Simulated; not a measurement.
# Computing U for Eu in EuS in the rock-salt structure, part 2 of 3

Aim: see how the computed U of Eu in EuS in the rock-salt structure follows the conditions that the steps change.

functionals named at each step; plane waves, U on orthogonalised atomic orbitals unless named otherwise, collinear spin, no spin–orbit coupling.

So far, computed U (eV): step 3 (PBE, q-mesh 2×2×2, from U = 6 eV, PBE+U(LR)) 15.5; step 4 (PBE, q-mesh 2×2×2, isotropic strain to volume × 1.08, PBE+U(LR)) 8.09; step 5 (PBEsol, q-mesh 2×2×2, PBEsol+U(LR)) 7.85; step 6 (PBE, q-mesh 2×2×2, PBE+U(LR)) 7.92.

## (7) LDA, q-mesh 2×2×2

Level of this step: LDA with U on Eu f by linear response, ortho-atomic projectors.

U mends what the functional lacks, so it depends on the functional.

File input.yaml:

```yaml
crystal:
  lattice:
    - [0.0, 2.904100442, 2.904100442]
    - [2.904100442, 0.0, 2.904100442]
    - [2.904100442, 2.904100442, 0.0]
  atoms:
    - { symbol: Eu, position: [0.0, 0.0, 0.0], spin: 7.5 }
    - { symbol: S, position: [0.5, 0.5, 0.5] }
magnetization:
  spin_polarized: true
kpoints:
  mp_grid: { grid: [6, 6, 6] }
hamiltonian:
  xc: lda
  hubbard:
    sites: [{ species: Eu, l: f, u_eff: linear-response }]
    projectors: ortho-atomic
    lr: { qmesh: [2, 2, 2] }
scf:
  occupations: { method: fermi_dirac, width: 0.05 }
output:
  eigenvalues: true
```

Command:

```sh
$ dft run input.yaml --threads 4 --pin off --max-ram 8192MiB --backend cpu --events-out ev --progress --plain --runs-dir out
```

Numbers of over 12 decimals in the logs are rounded to 6 here.

Log:

```text
[...]
LR-U cycle 1: input U_eff = [0.000] eV
Crystal: 2 atoms, lattice volume = 48.985 Å³
Basis set: ecut = 420 eV, 941 PW (Γ)
Bands: 20, of which v1, the nominal top of the filled ones, is band 12 counted from 1 (11 counted from 0)
Symmetry: 48 space group operations
[...]
k-points: 16 of 216
[...]
Starting moments: Σ|m| = 7.5 μB on 1 of 2 sites
[...]
k-point 0 ↑: bands = [... 8 lower, 7.8907, 8.1288, 8.1288, 8.1288, 9.5827, 9.5827, 9.5827, 12.0832, ... 4 higher]
  k-point 1 ↑: bands = [... 8 lower, 7.9143, 8.0812, 8.0812, 8.1304, 8.7994, 9.0113, 9.0113, 12.2744, ... 4 higher]
  k-point 2 ↑: bands = [... 8 lower, 7.9526, 7.9981, 7.9981, 8.1335, 8.2381, 8.3187, 8.3187, 12.9884, ... 4 higher]
  k-point 15 ↓: bands = [... 8 lower, 11.9319, 14.8753, 15.4307, 16.4836, 17.4393, 17.7800, 19.3355, 19.8771, ... 4 higher]
Occupation matrices written to <dir>
[key lines of the parts left out:]
SCF converged after 11 iterations
Magnetization: 7.0000 μB (15.0000 up, 8.0000 down)
Free energy (F): -9439.238600 eV
Fermi energy:    9.791655 eV
```

Elapsed: 8 s, on 4 threads of Arm Neoverse V2, shared host; peak memory 0.47 GiB; 29 s of CPU time.

Bare and screened response, and U:

| site | electrons | χ₀ (1/eV) | χ (1/eV) | U (eV) |
| --- | --- | --- | --- | --- |
| Eu1 | 6.791 | -0.8438 | -0.1098 | 7.87 |

For Eu1 the on-site elements alone give 1/χ₀ − 1/χ = 7.93 eV, the inverses of the full matrices 7.67 eV, and the program reports 7.87 eV, after an interpolation towards a dense mesh that it makes on unshifted meshes and on single cells of several shells. The state, moments and gap printed next belong to the closing SCF at this U.

Read from the output:

| Item | Value |
| --- | --- |
| magnetization | 7 μB |
| final state | ferromagnetic |
| largest moment | 6.854 μB |

U on Eu is 7.87 eV here against 7.92 eV (-0.6 %) in the run that differs in the functional alone (PBE, q-mesh 2×2×2), at 0.97 times its CPU time.

## (8) PBE, q-mesh 2×2×2, from U = 3 eV

The response is now measured on a state that already has a U. Where the value that comes out equals the one put in, U is self-consistent.

Edit input.yaml of step 7 so:

```diff
@@ -13,5 +13,5 @@
 hamiltonian:
-  xc: lda
+  xc: pbe
   hubbard:
-    sites: [{ species: Eu, l: f, u_eff: linear-response }]
+    sites: [{ species: Eu, l: f, u_eff: linear-response, starting_u: 3.0 }]
     projectors: ortho-atomic
```

Log:

```text
[...]
LR-U cycle 1: input U_eff = [3.000] eV
Crystal: 2 atoms, lattice volume = 48.985 Å³
Basis set: ecut = 420 eV, 941 PW (Γ)
Bands: 20, of which v1, the nominal top of the filled ones, is band 12 counted from 1 (11 counted from 0)
Symmetry: 48 space group operations
[...]
k-points: 16 of 216
[...]
Starting moments: Σ|m| = 7.5 μB on 1 of 2 sites
[...]
k-point 0 ↑: bands = [... 8 lower, 7.4044, 7.6372, 7.6372, 7.6372, 9.6216, 9.6216, 9.6216, 12.5162, ... 4 higher]
  k-point 1 ↑: bands = [... 8 lower, 7.4314, 7.5932, 7.5932, 7.6387, 8.7021, 9.0062, 9.0062, 12.7006, ... 4 higher]
  k-point 2 ↑: bands = [... 8 lower, 7.4772, 7.5144, 7.5144, 7.6418, 7.8399, 8.1031, 8.1031, 13.4009, ... 4 higher]
  k-point 15 ↓: bands = [... 8 lower, 12.4077, 15.3722, 15.9237, 16.9532, 17.9489, 18.2660, 20.1262, 21.1644, ... 4 higher]
Occupation matrices written to <dir>
[key lines of the parts left out:]
SCF converged after 12 iterations
Magnetization: 7.0000 μB (15.0000 up, 8.0000 down)
Free energy (F): -9672.376311 eV
Fermi energy:    10.029171 eV
```

Wall time 7.6 s (4 threads); peak memory 0.47 GiB.

The response of each shell:

| site | electrons | χ₀ (1/eV) | χ (1/eV) | U (eV) |
| --- | --- | --- | --- | --- |
| Eu1 | 6.902 | -0.1611 | -0.06261 | 9.70 |

For Eu1 the on-site elements alone give 1/χ₀ − 1/χ = 9.77 eV, the inverses of the full matrices 9.63 eV, and the program reports 9.70 eV, after an interpolation towards a dense mesh that it makes on unshifted meshes and on single cells of several shells. The state, moments and gap printed next belong to the closing SCF at this U.

Numbers from this step:

- magnetization: 7 μB
- final state: ferromagnetic
- largest moment: 6.872 μB

U on Eu is 9.70 eV here against 7.92 eV (+23 %) in the run that differs in the starting U alone (PBE, q-mesh 2×2×2), at 0.92 times its CPU time.

## (9) PBE, q-mesh 2×2×2, isotropic strain to volume × 0.96

A change of volume alters both the overlap and the screening, so U need not stay put.

The cell differs from that of the last finished run.

input.yaml, the sections that differ from step 8:

```yaml
crystal:
  lattice:
    - [0.0, 2.8648510301, 2.8648510301]
    - [2.8648510301, 0.0, 2.8648510301]
    - [2.8648510301, 2.8648510301, 0.0]
  atoms:
    - { symbol: Eu, position: [0.0, 0.0, 0.0], spin: 7.5 }
    - { symbol: S, position: [0.5, 0.5, 0.5] }
hamiltonian:
  xc: pbe
  hubbard:
    sites: [{ species: Eu, l: f, u_eff: linear-response }]
    projectors: ortho-atomic
    lr: { qmesh: [2, 2, 2] }
# magnetization, kpoints, scf, output: as in step 8
```

Log:

```text
[...]
LR-U cycle 1: input U_eff = [0.000] eV
Crystal: 2 atoms, lattice volume = 47.026 Å³
Basis set: ecut = 420 eV, 941 PW (Γ)
Bands: 20, of which v1, the nominal top of the filled ones, is band 12 counted from 1 (11 counted from 0)
Symmetry: 48 space group operations
[...]
k-points: 16 of 216
[...]
Starting moments: Σ|m| = 7.5 μB on 1 of 2 sites
[...]
k-point 0 ↑: bands = [... 8 lower, 8.7987, 9.0544, 9.0544, 9.0544, 10.5213, 10.5213, 10.5213, 12.9901, ... 4 higher]
  k-point 1 ↑: bands = [... 8 lower, 8.8232, 9.0023, 9.0023, 9.0562, 9.7442, 9.9282, 9.9282, 13.2402, ... 4 higher]
  k-point 2 ↑: bands = [... 8 lower, 8.8636, 8.9123, 8.9123, 9.0595, 9.1711, 9.2358, 9.2358, 13.9878, ... 4 higher]
  k-point 15 ↓: bands = [... 8 lower, 12.8935, 15.9622, 16.5989, 17.6698, 18.6725, 19.0972, 20.5539, 21.0250, ... 4 higher]
Occupation matrices written to <dir>
[key lines of the parts left out:]
SCF converged after 16 iterations
Magnetization: 7.0000 μB (15.0000 up, 8.0000 down)
Free energy (F): -9672.328309 eV
Fermi energy:    10.673645 eV
```

Run time: 8.2 s. Hardware: 4 threads; peak memory 0.47 GiB.

Site by site:

| site | electrons | χ₀ (1/eV) | χ (1/eV) | U (eV) |
| --- | --- | --- | --- | --- |
| Eu1 | 6.782 | -0.7795 | -0.1086 | 7.86 |

For Eu1 the on-site elements alone give 1/χ₀ − 1/χ = 7.92 eV, the inverses of the full matrices 7.71 eV, and the program reports 7.86 eV, after an interpolation towards a dense mesh that it makes on unshifted meshes and on single cells of several shells. The state, moments and gap printed next belong to the closing SCF at this U.

Read from the output:

| Property | Result |
| --- | --- |
| magnetization | 7 μB |
| final state | ferromagnetic |
| largest moment | 6.845 μB |

U on Eu is 7.86 eV here against 7.92 eV (-0.7 %) in the run that differs in the volume alone (PBE, q-mesh 2×2×2), at 0.99 times its CPU time.

## (10) PBE, q-mesh 2×2×2, isotropic strain to volume × 1.04

A change of volume alters both the overlap and the screening, so U need not stay put.

The cell differs from that of the last finished run.

Edit input.yaml of step 9 so:

```diff
@@ -2,5 +2,5 @@
   lattice:
-    - [0.0, 2.8648510301, 2.8648510301]
-    - [2.8648510301, 0.0, 2.8648510301]
-    - [2.8648510301, 2.8648510301, 0.0]
+    - [0.0, 2.9423166725, 2.9423166725]
+    - [2.9423166725, 0.0, 2.9423166725]
+    - [2.9423166725, 2.9423166725, 0.0]
   atoms:
```

Log:

```text
[...]
LR-U cycle 1: input U_eff = [0.000] eV
Crystal: 2 atoms, lattice volume = 50.945 Å³
Basis set: ecut = 420 eV, 965 PW (Γ)
Bands: 20, of which v1, the nominal top of the filled ones, is band 12 counted from 1 (11 counted from 0)
Symmetry: 48 space group operations
[...]
k-points: 16 of 216
[...]
Starting moments: Σ|m| = 7.5 μB on 1 of 2 sites
[...]
k-point 0 ↑: bands = [... 8 lower, 7.5693, 7.7795, 7.7795, 7.7795, 9.2305, 9.2305, 9.2305, 11.9806, ... 4 higher]
  k-point 1 ↑: bands = [... 8 lower, 7.5922, 7.7383, 7.7383, 7.7809, 8.4758, 8.7013, 8.7013, 12.1783, ... 4 higher]
  k-point 2 ↑: bands = [... 8 lower, 7.6287, 7.6650, 7.6650, 7.7837, 7.8961, 8.0002, 8.0002, 12.8442, ... 4 higher]
  k-point 15 ↓: bands = [... 8 lower, 11.9399, 14.7744, 15.2664, 16.2384, 17.2338, 17.4659, 19.1991, 19.9069, ... 4 higher]
Occupation matrices written to <dir>
[key lines of the parts left out:]
SCF converged after 12 iterations
Magnetization: 7.0000 μB (15.0000 up, 8.0000 down)
Free energy (F): -9672.480491 eV
Fermi energy:    9.637633 eV
```

Elapsed: 8.3 s, on 4 threads; peak memory 0.48 GiB; 30 s of CPU time.

Bare and screened response, and U:

| site | electrons | χ₀ (1/eV) | χ (1/eV) | U (eV) |
| --- | --- | --- | --- | --- |
| Eu1 | 6.820 | -0.7075 | -0.1049 | 8.06 |

For Eu1 the on-site elements alone give 1/χ₀ − 1/χ = 8.12 eV, the inverses of the full matrices 7.83 eV, and the program reports 8.06 eV, after an interpolation towards a dense mesh that it makes on unshifted meshes and on single cells of several shells. The state, moments and gap printed next belong to the closing SCF at this U.

Numbers from this step:

```yaml
magnetization: 7 μB
final_state: ferromagnetic
largest_moment: 6.875 μB
```

U on Eu is 8.06 eV here against 7.86 eV (+2 %) in the run that differs in the volume alone (PBE, q-mesh 2×2×2, isotropic strain to volume × 0.96), at 1.0 times its CPU time.

## (11) PBE, q-mesh 2×2×2, from U = 4.5 eV

The response is now measured on a state that already has a U. Where the value that comes out equals the one put in, U is self-consistent.

input.yaml, the sections that differ from step 10:

```yaml
crystal:
  lattice:
    - [0.0, 2.904100442, 2.904100442]
    - [2.904100442, 0.0, 2.904100442]
    - [2.904100442, 2.904100442, 0.0]
  atoms:
    - { symbol: Eu, position: [0.0, 0.0, 0.0], spin: 7.5 }
    - { symbol: S, position: [0.5, 0.5, 0.5] }
hamiltonian:
  xc: pbe
  hubbard:
    sites: [{ species: Eu, l: f, u_eff: linear-response, starting_u: 4.5 }]
    projectors: ortho-atomic
    lr: { qmesh: [2, 2, 2] }
# magnetization, kpoints, scf, output: as in step 10
```

Log:

```text
[...]
LR-U cycle 1: input U_eff = [4.500] eV
Crystal: 2 atoms, lattice volume = 48.985 Å³
Basis set: ecut = 420 eV, 941 PW (Γ)
Bands: 20, of which v1, the nominal top of the filled ones, is band 12 counted from 1 (11 counted from 0)
Symmetry: 48 space group operations
[...]
k-points: 16 of 216
[...]
Starting moments: Σ|m| = 7.5 μB on 1 of 2 sites
[...]
k-point 0 ↑: bands = [... 8 lower, 6.5180, 6.7510, 6.7510, 6.7510, 9.4511, 9.4511, 9.4511, 12.5296, ... 4 higher]
  k-point 1 ↑: bands = [... 8 lower, 6.5476, 6.7089, 6.7089, 6.7525, 8.4180, 8.8126, 8.8126, 12.7076, ... 4 higher]
  k-point 2 ↑: bands = [... 8 lower, 6.6010, 6.6341, 6.6341, 6.7556, 7.1752, 7.8372, 7.8372, 13.4053, ... 4 higher]
  k-point 15 ↓: bands = [... 8 lower, 12.4157, 15.3929, 15.9350, 16.9728, 17.9671, 18.2808, 20.2606, 21.7038, ... 4 higher]
Occupation matrices written to <dir>
[key lines of the parts left out:]
SCF converged after 12 iterations
Magnetization: 7.0000 μB (15.0000 up, 8.0000 down)
Free energy (F): -9672.333385 eV
Fermi energy:    9.950117 eV
```

Elapsed: 7.5 s, on 4 threads; peak memory 0.47 GiB; 27 s of CPU time.

Bare and screened response, and U:

| site | electrons | χ₀ (1/eV) | χ (1/eV) | U (eV) |
| --- | --- | --- | --- | --- |
| Eu1 | 6.932 | -0.07218 | -0.03908 | 11.67 |

For Eu1 the on-site elements alone give 1/χ₀ − 1/χ = 11.73 eV, the inverses of the full matrices 11.61 eV, and the program reports 11.67 eV, after an interpolation towards a dense mesh that it makes on unshifted meshes and on single cells of several shells. The state, moments and gap printed next belong to the closing SCF at this U.

Read from the output:

- magnetization: 7 μB
- final state: ferromagnetic
- largest moment: 6.88 μB

U on Eu is 11.67 eV here against 9.70 eV (+20 %) in the run that differs in the starting U alone (PBE, q-mesh 2×2×2, from U = 3 eV), at 0.99 times its CPU time.

## (12) PBE, q-mesh 2×2×2, 0.25 holes a magnetic atom

Added charge changes the screening, and the filling of the shell where it goes there.

input.yaml, the sections that differ from step 11:

```yaml
total_charge: 0.25
hamiltonian:
  xc: pbe
  hubbard:
    sites: [{ species: Eu, l: f, u_eff: linear-response }]
    projectors: ortho-atomic
    lr: { qmesh: [2, 2, 2] }
scf:
  occupations: { method: fermi_dirac, width: 0.1 }
# crystal, magnetization, kpoints, output: as in step 11
```

Log:

```text
[...]
LR-U cycle 1: input U_eff = [0.000] eV
Crystal: 2 atoms, lattice volume = 48.985 Å³
Basis set: ecut = 420 eV, 941 PW (Γ)
Bands: 20, of which v1, the nominal top of the filled ones, is band 11 counted from 1 (10 counted from 0)
Symmetry: 48 space group operations
[...]
k-points: 16 of 216
[...]
Starting moments: Σ|m| = 7.5 μB on 1 of 2 sites
[...]
k-point 0 ↑: bands = [... 7 lower, 7.3090, 7.7044, 7.9157, 7.9157, 7.9157, 9.7365, 9.7365, 9.7365, ... 5 higher]
  k-point 1 ↑: bands = [... 7 lower, 7.3073, 7.7278, 7.8760, 7.8760, 7.9171, 8.9239, 9.1617, 9.1617, ... 5 higher]
  k-point 2 ↑: bands = [... 7 lower, 7.3181, 7.7769, 7.8054, 7.8054, 7.9199, 8.2538, 8.3926, 8.3926, ... 5 higher]
  k-point 15 ↓: bands = [... 7 lower, 7.9319, 12.4518, 15.3675, 15.8825, 16.8601, 17.8708, 18.2031, 19.6880, ... 5 higher]
Occupation matrices written to <dir>
[key lines of the parts left out:]
SCF converged after 13 iterations
Magnetization: 6.7517 μB (14.7509 up, 7.9991 down)
Free energy (F): -9674.756828 eV
Fermi energy:    9.036149 eV
```

Run time: 9.5 s. Hardware: 4 threads; peak memory 0.5 GiB; 34 s of CPU time.

Bare and screened response, and U:

| site | electrons | χ₀ (1/eV) | χ (1/eV) | U (eV) |
| --- | --- | --- | --- | --- |
| Eu1 | 6.693 | -1.834 | -0.1177 | 7.95 |

For Eu1 the on-site elements alone give 1/χ₀ − 1/χ = 7.95 eV, the inverses of the full matrices 7.45 eV, and the program reports 7.95 eV, after an interpolation towards a dense mesh that it makes on unshifted meshes and on single cells of several shells. The state, moments and gap printed next belong to the closing SCF at this U.

Read from the output:

```
magnetization  : 6.752 μB
final state    : ferromagnetic
largest moment : 6.767 μB
```

U on Eu is 7.95 eV. No earlier run differs from this one in a single respect, so no shift is read off.

## (13) PBE, q-mesh 2×2×2, isotropic strain to volume × 0.92

A change of volume alters both the overlap and the screening, so U need not stay put.

The cell differs from that of the last finished run.

input.yaml, the sections that differ from step 12:

```yaml
crystal:
  lattice:
    - [0.0, 2.8244956401, 2.8244956401]
    - [2.8244956401, 0.0, 2.8244956401]
    - [2.8244956401, 2.8244956401, 0.0]
  atoms:
    - { symbol: Eu, position: [0.0, 0.0, 0.0], spin: 7.5 }
    - { symbol: S, position: [0.5, 0.5, 0.5] }
scf:
  occupations: { method: fermi_dirac, width: 0.05 }
# magnetization, kpoints, hamiltonian, output: as in step 12
# total_charge: removed
```

Log:

```text
[...]
LR-U cycle 1: input U_eff = [0.000] eV
Crystal: 2 atoms, lattice volume = 45.066 Å³
Basis set: ecut = 420 eV, 893 PW (Γ)
Bands: 20, of which v1, the nominal top of the filled ones, is band 12 counted from 1 (11 counted from 0)
Symmetry: 48 space group operations
[...]
k-points: 16 of 216
[...]
Starting moments: Σ|m| = 7.5 μB on 1 of 2 sites
[...]
k-point 0 ↑: bands = [... 8 lower, 9.3796, 9.6623, 9.6623, 9.6623, 11.2140, 11.2140, 11.2140, 13.5145, ... 4 higher]
  k-point 1 ↑: bands = [... 8 lower, 9.4052, 9.6033, 9.6033, 9.6641, 10.3930, 10.5668, 10.5668, 13.8255, ... 4 higher]
  k-point 2 ↑: bands = [... 8 lower, 9.4495, 9.5041, 9.5041, 9.6678, 9.7915, 9.8469, 9.8469, 14.6244, ... 4 higher]
  k-point 15 ↓: bands = [... 8 lower, 13.4294, 16.6260, 17.3373, 18.4671, 19.4762, 20.0265, 21.3037, 21.7072, ... 4 higher]
Occupation matrices written to <dir>
[key lines of the parts left out:]
SCF converged after 15 iterations
Magnetization: 7.0000 μB (15.0000 up, 8.0000 down)
Free energy (F): -9672.186808 eV
Fermi energy:    11.236020 eV
```

Wall time 7.7 s (4 threads); peak memory 0.45 GiB; 28 s of CPU time.

Site by site:

| site | electrons | χ₀ (1/eV) | χ (1/eV) | U (eV) |
| --- | --- | --- | --- | --- |
| Eu1 | 6.764 | -0.7672 | -0.1074 | 7.95 |

For Eu1 the on-site elements alone give 1/χ₀ − 1/χ = 8.01 eV, the inverses of the full matrices 7.71 eV, and the program reports 7.95 eV, after an interpolation towards a dense mesh that it makes on unshifted meshes and on single cells of several shells. The state, moments and gap printed next belong to the closing SCF at this U.

Numbers from this step:

```yaml
magnetization: 7 μB
final_state: ferromagnetic
largest_moment: 6.827 μB
```

U on Eu is 7.95 eV here against 8.06 eV (-1 %) in the run that differs in the volume alone (PBE, q-mesh 2×2×2, isotropic strain to volume × 1.04), at 0.92 times its CPU time.

(Part 2 of 3 ends here.)

[Logs and program files are shortened in this print: banners, set-up blocks, solver, clock and traceback lines can be left out without a mark of their own.]

[Logs are printed without paths, hosts, clocks, repeated set-up lines and the standing remarks that a program may print on its own settings, such as how far it seeks lower states.]

[Hosts, paths, dates, database ids (printed as entryN), source tags and the programs' standing remarks are cut or masked in the printed files.]

[Where a cell is said to come from a database of computed structures, the database is the Materials Project.]
